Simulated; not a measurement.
**Charge state 0 of Ge_Ga in GaN (F-43m)**

Aim: the structure, spin and electronic states of Ge_Ga in GaN (F-43m) with charge 0. The model is a cell of 54 host atoms with 1 Ga taken out and 1 Ge put in.

Main program and level: unnamed code; plane-wave PAW DFT, r2SCAN and HSE06; relaxation and single points of a defect supercell.

## Step 1: The structure

The cell holds 54 atoms: 26 Ga, 27 N and 1 Ge. Its edges and angles: a = 9.542 Å, b = 9.542 Å, c = 9.542 Å, α = 60.0°, β = 60.0°, γ = 60.0°. It derives from GaN (space group F-43m). Nearest the centre at fractional (0.333, 0.667, 0.667): Ge35 at 0.00 Å, N36 at 1.95 Å, N34 at 1.95 Å, N30 at 1.95 Å, N18 at 1.95 Å, Ga13 at 3.18 Å, Ga5 at 3.18 Å, Ga23 at 3.18 Å.

Coordinates:

```xyz
54
Lattice="0.0000 6.7473 6.7473 6.7473 0.0000 6.7473 6.7473 6.7473 0.0000" Properties=species:S:1:pos:R:3 pbc="T T T"
Ga    0.0000    0.0000    0.0000
N     1.1245    1.1245    1.1245
Ga    2.2491    2.2491    0.0000
N     3.3736    3.3736    1.1245
Ga    4.4982    4.4982    0.0000
N     5.6227    5.6227    1.1245
Ga    2.2491    0.0000    2.2491
N     3.3736    1.1245    3.3736
Ga    4.4981    2.2491    2.2491
N     5.6228    3.3736    3.3736
Ga    6.7473    4.4982    2.2491
N     7.8719    5.6227    3.3736
Ga    4.4982    0.0000    4.4982
N     5.6227    1.1245    5.6227
Ga    6.7473    2.2491    4.4982
N     7.8719    3.3736    5.6227
Ga    8.9964    4.4982    4.4982
N    10.1209    5.6227    5.6227
Ga    0.0000    2.2491    2.2491
N     1.1245    3.3736    3.3736
Ga    2.2491    4.4981    2.2491
N     3.3736    5.6228    3.3736
Ga    4.4982    6.7473    2.2491
N     5.6227    7.8719    3.3736
Ga    2.2491    2.2491    4.4981
N     3.3736    3.3736    5.6228
Ga    4.4981    4.4981    4.4981
N     5.6228    5.6228    5.6228
Ga    6.7473    6.7473    4.4981
N     7.8719    7.8719    5.6228
Ga    4.4982    2.2491    6.7473
N     5.6227    3.3736    7.8719
Ga    6.7473    4.4981    6.7473
N     7.8719    5.6228    7.8719
Ge    8.9964    6.7473    6.7473
N    10.1209    7.8719    7.8719
Ga    0.0000    4.4982    4.4982
N     1.1245    5.6227    5.6227
Ga    2.2491    6.7473    4.4982
N     3.3736    7.8719    5.6227
Ga    4.4982    8.9964    4.4982
N     5.6227   10.1209    5.6227
Ga    2.2491    4.4982    6.7473
N     3.3736    5.6227    7.8719
Ga    4.4981    6.7473    6.7473
N     5.6228    7.8719    7.8719
Ga    6.7473    8.9964    6.7473
N     7.8719   10.1209    7.8719
Ga    4.4982    4.4982    8.9964
N     5.6227    5.6227   10.1209
Ga    6.7473    6.7473    8.9964
N     7.8719    7.8719   10.1209
Ga    8.9964    8.9964    8.9964
N    10.1209   10.1209   10.1209
```

Known beforehand: the electronic dielectric constant, 6.00, and the static one, 10.56, computed on the host (DFPT, PBEsol).

The cell's shortest repeat is 9.5 Å.

The run is spin-polarised, with the moment locked to 1 μB.

## Step 2: Geometry, r2SCAN

Each atom starts 0.05 Å or so off its site in a random direction: a symmetric start keeps its symmetry, and would miss off-centre moves and Jahn–Teller distortions. Forces are taken on a 2×2×2 shifted mesh. The electron count is odd, so at least one spin is unpaired; this run locks the moment at 1 μB.

The input, q0_M1.relax/input.yaml:

```yaml
crystal:
  lattice:
    - [0.0, 2.24909695, 2.24909695]
    - [2.24909695, 0.0, 2.24909695]
    - [2.24909695, 2.24909695, 0.0]
  atoms:
    - { symbol: Ga, position: [0.0, 0.0, 0.0] }
    - { symbol: "N", position: [0.25, 0.25, 0.25] }
  supercell: [3, 3, 3]
  defects: [{ substitution: { at: 34, symbol: Ge } }]
basis:
  ecutwfc: 500
  xc_grid: 2
hamiltonian:
  xc: r2scan
  pseudopotentials: { kind: paw, paw: { folder: soft_1 } }
kpoints:
  mp_grid: { grid: [2, 2, 2], shift: [0.5, 0.5, 0.5] }
magnetization:
  spin_polarized: true
  initial_magnetization: 1
  spin_locking: { lock_magnetization: hard }
scf:
  occupations: { method: fixed }
  max_iter: 80
output:
  forces: true
  charged_corrections:
    epsilon: 6.0
    static_epsilon: 10.56
    defect_position: [0.333333, 0.666667, 0.666667]
relax:
  f_tol: 0.02
  max_steps: 60
  random_displacement: { amplitude: 0.05, seed: 7185 }
checkpoint:
  write: "../q0_M1.relax.run"
  compress: false
  write_wavefunctions: true
  write_every: 100000
```

Run with:

```bash
> dft run input.yaml --threads 32 --pin off --max-ram 84787MiB --backend cuda --events-out ev --progress --plain --runs-dir out --max-vram 78GiB
```

Numbers of over 12 decimals in the logs are rounded to 6 here.

The log of the run:

```text
[... repeated set-up lines and file paths are left out, and long positions are rounded to six places ...]
Warning: This run holds its total moment fixed (magnetization.spin_locking.lock_magnetization: hard) and mixes its density by anderson or broyden (scf.mixing.algorithm, typed or taken by auto). [...]
Engine: dft, aarch64-unknown-linux-gnu
Pseudopotentials: kind: paw
Pseudopotential: Ga, paw, valence charge 13, recommended cutoff 500 eV (meta_gga), soft_1/Ga.paw
Pseudopotential: N, paw, valence charge 5, recommended cutoff 500 eV (meta_gga), soft_1/N.paw
Pseudopotential: Ge, paw, valence charge 14, recommended cutoff 500 eV (meta_gga), soft_1/Ge.paw
Functional definition: r2SCAN
  parameter k0 = 0.174
  parameter k1 = 0.065
  parameter a1 = 4.9479
  exchange = r2scan_x(k0 = k0, k1 = k1, a1 = a1)
  correlation = r2scan_c
[...]
Crystal: 54 atoms, lattice volume = 614.353 Å³
Basis set: ecut = 500 eV, 15593 PW (Γ), exchange–correlation on 144×144×144 points (8 copies of the dense FFT grid, shifted against one another)
Bands: 298, of which v1, the nominal top of the filled ones, is band 244 counted from 1 (243 counted from 0)
Symmetry: 1 space group operations
k-points: 4 of 8 (time reversal used)
Non-local potential: Ga, projectors of the file, l = 0: 2, l = 1: 2, l = 2: 3, l = 3: 1
Non-local potential: N, projectors of the file, l = 0: 2, l = 1: 2, l = 2: 1
Non-local potential: Ge, projectors of the file, l = 0: 2, l = 1: 2, l = 2: 3, l = 3: 1
PAW form: soft (Blöchl's): semilocal exchange-correlation on the pseudo side does not see the compensation charge
PAW frozen core: Ga, regenerated for the run's functional (the file was generated under x = pbe(κ = 0.804, μ = 0.219515), c = pbe(β = 0.066725))
PAW frozen core: N, regenerated for the run's functional (the file was generated under x = pbe(κ = 0.804, μ = 0.219515), c = pbe(β = 0.066725))
PAW frozen core: Ge, regenerated for the run's functional (the file was generated under x = pbe(κ = 0.804, μ = 0.219515), c = pbe(β = 0.066725))
PAW one-centre angular grid: Ga, 590 points (default); XC on 160 Gauss nodes
PAW one-centre angular grid: N, 302 points (default); XC on 160 Gauss nodes
PAW one-centre angular grid: Ge, 590 points (default); XC on 160 Gauss nodes
Initial density: superposition of atomic densities (chi_scale 0.1, normalization cell, long waves kept (reshape's long-wave potential 0.07 eV rms))
Starting moments: Σ|m| = 1 μB on 54 of 54 sites
Initial wavefunctions: pseudopotential atomic-orbital guess
[...]
Functional: x = r2scan, c = r2scan; τ floored in thin density (d = 2e-4 eV/Å³)
SCF iter   1: F=—  HF=-113284.308887 eV  |Δ(HF+E_count)|=         —  Δρ=5.91e-2 (↑5.68e-2 ↓5.91e-2)  dr2=6.96e1  dr2_τ=1.94e0  dr2_m=2.65e-2  M=1.000 μB ∫|m|=1.038 μB  Hψ=8180
preconditioner: auto → Resta (q_TF=auto, 2.625 Å⁻¹)  ε∞=4.4  [insulator: Δε(μ)=0.589 eV  Ē_g=18.059 eV  n_scr=168 (ndim 8)  ℏωp=33.1 eV  f_vac=0.000  ε∞_Penn≈4.4]
spin=Collinear: Resta preconditioning applied to the charge; magnetization (m = ρ↑ − ρ↓) channel mixes plain (no charge-response kernel on spin).
SCF iter   2: F=—  HF=-113272.690146 eV  |Δ(HF+E_count)|=    1.16e1  Δρ=3.68e-2 (↑3.68e-2 ↓3.63e-2)  dr2=2.45e1  dr2_τ=9.94e-2  dr2_m=2.04e-3  M=1.000 μB ∫|m|=1.075 μB  Hψ=4041  κ⁻¹=1.0e0(r=1)
[...]
SCF iter  12: F=-113270.515165 eV  HF=-113270.515158 eV  |Δ(HF+E_count)|=   1.78e-5  Δρ=1.83e-5 (↑1.83e-5 ↓1.74e-5)  dr2=3.04e-6  dr2_τ=2.67e-8  dr2_m=1.07e-8  M=1.000 μB ∫|m|=1.100 μB  Hψ=6187
SCF 1 converged in 12 iterations: F = -113270.515165 eV  dr2 = 3.04e-6
  greatest PAW one-centre occupation: 0.998 electrons in one spin orbital (limit 2), on the Ge atom at site 34 (counted from 0), in its partial waves of l = 2
relax step   1: F+E_penalty+E_count = -113270.51516453 eV  Δ(F+E_penalty+E_count) = +0.000e0 eV  max|allowed force component| = 2.155e0 eV/Å  Δτ_max = 0.0000 Å  (12 SCF iters, dr2 threshold 1.00e-5 eV, accepted)
[... the SCF cycles and remarks between the steps are left out from here to the last step ...]
relax step   2: F+E_penalty+E_count = -113271.64664987 eV  Δ(F+E_penalty+E_count) = -1.131e0 eV  max|allowed force component| = 1.255e0 eV/Å  Δτ_max = 0.0456 Å  (8 SCF iters, dr2 threshold 1.00e-4 eV, accepted)
relax step   3: F+E_penalty+E_count = -113271.98491334 eV  Δ(F+E_penalty+E_count) = -3.383e-1 eV  max|allowed force component| = 7.618e-1 eV/Å  Δτ_max = 0.1146 Å  (8 SCF iters, dr2 threshold 9.85e-5 eV, accepted)
relax step   4: F+E_penalty+E_count = -113272.11300565 eV  Δ(F+E_penalty+E_count) = -1.281e-1 eV  max|allowed force component| = 8.844e-2 eV/Å  Δτ_max = 0.0644 Å  (6 SCF iters, dr2 threshold 1.00e-4 eV, accepted)
relax step   5: F+E_penalty+E_count = -113272.11567665 eV  Δ(F+E_penalty+E_count) = -2.671e-3 eV  max|allowed force component| = 8.204e-3 eV/Å  Δτ_max = 0.0087 Å  (7 SCF iters, dr2 threshold 4.89e-7 eV, accepted)
[...]
SCF 6 converged in 2 iterations: F = -113272.115677 eV  dr2 = 4.60e-8
relax step   6: F+E_penalty+E_count = -113272.11567666 eV  Δ(F+E_penalty+E_count) = -1.137e-8 eV  max|allowed force component| = 8.205e-3 eV/Å  Δτ_max = 0.0000 Å  (2 SCF iters, accepted)
[...]
NSCF: frozen V_eff on 4 k-points
the band table was solved once a step of the walk had ended and its energy, with any forces and stress, was formed, with the checks that follow a solve (10506 applications of the Hamiltonian). They found nothing against the state; [...]
[...]
iter 1 solved again at ethr=9.38e-12 eV; its pass at ethr=3.10e-3 eV (dr2=4.57e-8 eV) is discarded
SCF iter   1: F=—  HF=-113272.115677 eV  |Δ(HF+E_count)|=         —  Δρ=1.47e-6 (↑1.42e-6 ↓1.47e-6)  dr2=4.58e-8  dr2_τ=2.24e-10  dr2_m=6.12e-11  M=1.000 μB ∫|m|=1.088 μB  Hψ=8531
[...]
SCF iter   2: F=-113272.115677 eV  HF=-113272.115677 eV  |Δ(HF+E_count)|=   7.61e-9  Δρ=1.07e-6 (↑1.07e-6 ↓1.07e-6)  dr2=2.71e-8  dr2_τ=1.19e-10  dr2_m=3.16e-12  M=1.000 μB ∫|m|=1.088 μB  Hψ=4364
SCF 7 converged in 2 iterations: F = -113272.115677 eV  dr2 = 2.71e-8
[...]
NSCF: frozen V_eff on 4 k-points
the band table was solved once a step of the walk had ended and its energy, with any forces and stress, was formed, with the checks that follow a solve (7785 applications of the Hamiltonian). They found nothing against the state; [...]
SCF converged after 2 iterations
Stability not checked: this state was not tested for a lower state beside it, because the mixer in use, unlike msr1, does not test its closes by its own steps (another_mixer; see scf.mixing.algorithm and scf.lower_state_search)
Magnetization: 1.0000 μB (244.0000 up, 243.0000 down)
Absolute magnetization: 1.0422 μB (∫|ρ↑−ρ↓|, with the PAW one-centre terms)
Spin contamination: 0.0003 ħ² per cell (⟨S²⟩ above its minimum at these occupations)
Per-site moments (μB) at R_I (Å): [(0.0015136, 0.802226), (0.015645, 0.801450), (0.00156198, 0.802149), [... 6 left out ...]
Free energy (F): -113272.115677 eV
Harris-Foulkes:  -113272.115677 eV  (|F-HF|=7.81e-9)
Internal energy: -113272.115677 eV  (E = F + TS)
E sigma→0 (E₀):  -113272.115677 eV
Fermi energy:    12.725263 (↑ 13.192364, ↓ 9.421839) eV
--- Per-component energies (eV) ---
  E_band       = -493.504885
  E_kinetic    = 6478.081300
  E_local      = -38805.164474  (includes V_loc(G=0)·N_el)
  E_nonlocal   = -1122.081752
  E_hartree    = 24311.217407
  E_xc         = -3138.637428
  E_vxc        = -3795.114313  (∫ρ·V_xc dr)
  E_paw        = -57833.105723  (= ΣΔE_a)
  E_vpaw       = -12078.952645  (= ΣTr[D̂ρ^β])
  E_aug_tail   = 0.000441  (compensation charges beyond the density's cutoff)
  E_vtau       = 207.292579  (kinetic-family band-sum trace: ∫τ·v_τ [+ j·A + Jᵃ·Aᵃ] dr)
  E_ewald      = -43143.561739
  E_core_change = -18.863709  (= ΣΔE_core)
  E_smearing   = -0.000000  (= −TS)
  E_closure    = 0.000000  (closes the sum)
  Σ components = -113272.115677   (vs F -113272.115677, Δ=0.00e0)
--- Forces (eV/Å), atoms counted from 1 ---
  atom   1  Ga    -0.00075039    -0.00068768     0.00001271
  atom   2  N      0.00019558    -0.00044695    -0.00052936
  [... 2 atoms left out ...]
  atom   5  Ga    -0.00072448     0.00062846     0.00171591
  [... 1 atom left out ...]
  [... 48 more lines of this table ...]
  max |Σ_I F_I| component: 3.50e-3 eV/Å
--- Band table (eV; the first three rows and the last of 8) ---
  k-point 0 ↑: bands = ["-15.3311", "-15.3311", "-15.3309", "-15.2172", "-15.2171", "-7.4724", "-6.9225", "-6.6546", "-6.5153", "-6.5153", [... rest cut ...]
  k-point 1 ↑: bands = ["-15.3311", "-15.3311", "-15.3309", "-15.2172", "-15.2171", "-7.3876", "-6.9250", "-6.7663", "-6.6362", "-6.5946", [... rest cut ...]
--- Relaxed structure (6 steps of the walk, 6 accepted, 0 SCFs on fresh bases) ---
  F+E_penalty+E_count = -113272.11567666 eV   max|allowed force component| = 8.205e-3 eV/Å
  atoms:
    - { symbol: Ga, position: [-0.000400, 0.000772, 0.000431] }
    - { symbol: N, position: [0.083151, 0.083831, 0.083485] }
    [... 2 atoms left out ...]
    - { symbol: Ga, position: [-0.000292, 0.002775, 0.665690] }
    [... 1 atom left out ...]
  [... 48 more lines of this table ...]
```

Run time: 14 s. Hardware: 1 × NVIDIA GB200 with 32 threads of Arm Neoverse V2, shared host; peak memory 3.5 GiB.

The steps of the relaxation:

```csv
step,energy less that of the first step (eV),largest force component (eV/Å)
1,0.0000,2.1549
2,-1.1315,1.2553
3,-1.4697,0.7618
4,-1.5978,0.0884
5,-1.6005,0.0082
6,-1.6005,0.0082
```

The atoms that moved most (Å, from the sites as typed, ahead of the random displacement, the mean shift of all atoms taken out):

```csv
atom,dx,dy,dz,length
N18,-0.031,0.031,0.031,0.054
N30,0.031,-0.031,0.031,0.054
N34,0.031,0.031,-0.031,0.054
N36,-0.030,-0.030,-0.030,0.052
Ga29,-0.009,-0.015,-0.009,0.020
Ga33,-0.009,-0.009,-0.015,0.020
Ga17,-0.015,-0.009,-0.009,0.020
Ga53,-0.014,0.009,0.009,0.019
```

The largest force component ends at 0.0082 eV/Å, within the tolerance of 0.02 eV/Å. The energy fell by 1.60 eV, counted from the randomly displaced start.

Neighbours of Ge35 at the end:

```csv
atom,distance (Å)
N18,1.894
N34,1.894
N30,1.894
N36,1.896
Ga47,3.193
Ga21,3.193
Ga5,3.193
Ga13,3.193
Ga51,3.193
Ga25,3.193
Ga23,3.193
Ga31,3.193
Ga53,3.193
Ga17,3.194
Ga33,3.194
Ga29,3.194
```

## Step 3: Levels and charges at this geometry

This run also reports how far each state near the gap is spread, and the spin density at the nuclei.

The input, q0_M1.semi/input.yaml:

```yaml
crystal:
  checkpoint: "../q0_M1.relax.run"
  host: checkpoint
basis:
  ecutwfc: 500
  xc_grid: 2
hamiltonian:
  xc: r2scan
  pseudopotentials: { kind: paw, paw: { folder: soft_1 } }
kpoints:
  mp_grid: { grid: [2, 2, 2], shift: [0.5, 0.5, 0.5] }
magnetization:
  spin_polarized: true
  initial_magnetization: 1
  spin_locking: { lock_magnetization: hard }
scf:
  occupations: { method: fixed }
  max_iter: 80
output:
  forces: true
  charged_corrections:
    epsilon: 6.0
    static_epsilon: 10.56
    defect_position: [0.333333, 0.666667, 0.666667]
  eigenvalues: true
  eigenstates: { localisation: true }
  efg: {}
checkpoint:
  read: "../q0_M1.relax.run"
  write: "../q0_M1.semi.run"
  compress: false
  write_wavefunctions: false
  write_every: 100000
```

The log of the run:

```text
[...]
Warning: at least one further symmetry operation maps every atom of the structure, as the run holds it, onto an atom to within 2.05e-5 (fractional), and is not used: no operation is sought that the atoms, as the run holds them, miss by more than 2.00e-5, [...]
[...]
crystal.checkpoint: the structure is that of <dir>, a `relax` run, at its step 6: its result, under r2scan at a charge of 0 e; 54 atoms read, 0 with a starting moment; crystal.structure_sha256 for this input is
[...]
device memory: the entry about to start is reckoned to put 18.5 GiB on a device that reports 176.1 GiB free (of which the cap on the GPU budget leaves the run 78.0 GiB)
GPU FFT provider: cuFFT
GPU libraries: cuBLAS 13.8.1, cuFFT 12.4.0, cuSOLVER 12.3.2
GPU matrix products: emulated (plane waves: as basis.precision tells), large ones in fixed point in workspaces of 1.00 GiB
Crystal: 54 atoms, lattice volume = 614.353 Å³
Basis set: ecut = 500 eV, 15593 PW (Γ), exchange–correlation on 144×144×144 points (8 copies of the dense FFT grid, shifted against one another)
Bands: 298, of which v1, the nominal top of the filled ones, is band 244 counted from 1 (243 counted from 0)
Symmetry: 1 space group operations
[...]
k-points: 4 of 8 (time reversal used)
[...]
Stability of the state it starts from, as read at its close in the collinear treatment: not read, because the mixer in use, unlike msr1, does not test its closes by its own steps (another_mixer); its run was given moments
Starting moments: Σ|m| = 1 μB on 54 of 54 sites; this step starts from the density that it was given
[...]
GPU buffer pool allocated for 373248 grid points (all kernels)
GPU transforms: local potential and band sums: pruned to the plane-wave sphere, on 72×72×72
[...]
SCF iter   1: F=—  HF=-113272.115677 eV  |Δ(HF+E_count)|=         —  Δρ=1.07e-6 (↑1.07e-6 ↓1.07e-6)  dr2=2.71e-8  dr2_τ=1.19e-10  dr2_m=3.11e-12  M=1.000 μB ∫|m|=1.088 μB  Hψ=5870
[...]
SCF iter   2: F=-113272.115677 eV  HF=-113272.115677 eV  |Δ(HF+E_count)|=   5.03e-9  Δρ=8.12e-7 (↑8.12e-7 ↓8.12e-7)  dr2=1.68e-8  dr2_τ=7.12e-11  dr2_m=2.77e-13  M=1.000 μB ∫|m|=1.088 μB  Hψ=4364
SCF 1 converged in 2 iterations: F = -113272.115677 eV  dr2 = 1.68e-8
[...]
this state was not tested for a lower state beside it, because the mixer in use, unlike msr1, does not test its closes by its own steps (another_mixer; see scf.mixing.algorithm and scf.lower_state_search)
SCF converged after 2 iterations
Magnetization: 1.0000 μB (244.0000 up, 243.0000 down)
Absolute magnetization: 1.0422 μB (∫|ρ↑−ρ↓|, with the PAW one-centre terms)
[...]
Per-site moments (μB) at R_I (Å): [(0.0015136, 0.802226), (0.015645, 0.801450), (0.00156198, 0.802149), [... 6 left out ...]
Free energy (F): -113272.115677 eV
[...]
Internal energy: -113272.115677 eV  (E = F + TS)
E sigma→0 (E₀):  -113272.115677 eV
Fermi energy:    12.725264 (↑ 13.192365, ↓ 9.421841) eV
[...]
--- Forces (eV/Å), atoms counted from 1 ---
  atom   1  Ga    -0.00075094    -0.00068775     0.00001133
  atom   2  N      0.00019667    -0.00044791    -0.00053028
  [... 4 atoms left out ...]
  [... 48 more lines of this table ...]
  max |Σ_I F_I| component: 3.50e-3 eV/Å
--- PAW observables at the nuclei: V_zz in 10²¹ V/m², potentials from the cell's mean, atoms counted from 1 ---
  [...]
--- Band table (eV; the first three rows and the last of 8) ---
[...]
```

The job ended after 5.5 s (1 × NVIDIA GB200 with 32 threads; peak memory 2.8 GiB).

(Part 1 of 2 ends here.)

[Logs are printed without paths, hosts, clocks, repeated set-up lines and the standing remarks that a program may print on its own settings, such as how far it seeks lower states.]

[Hosts, paths, dates, database ids (printed as entryN), source tags and the programs' standing remarks are cut or masked in the printed files.]

[A defect's name tells the site on which it was built; relaxed atoms can leave that site.]

[For some hosts the program warned that the k-mesh of the response run may be too coarse for force constants and the static dielectric constant; such warnings are not shown here.]
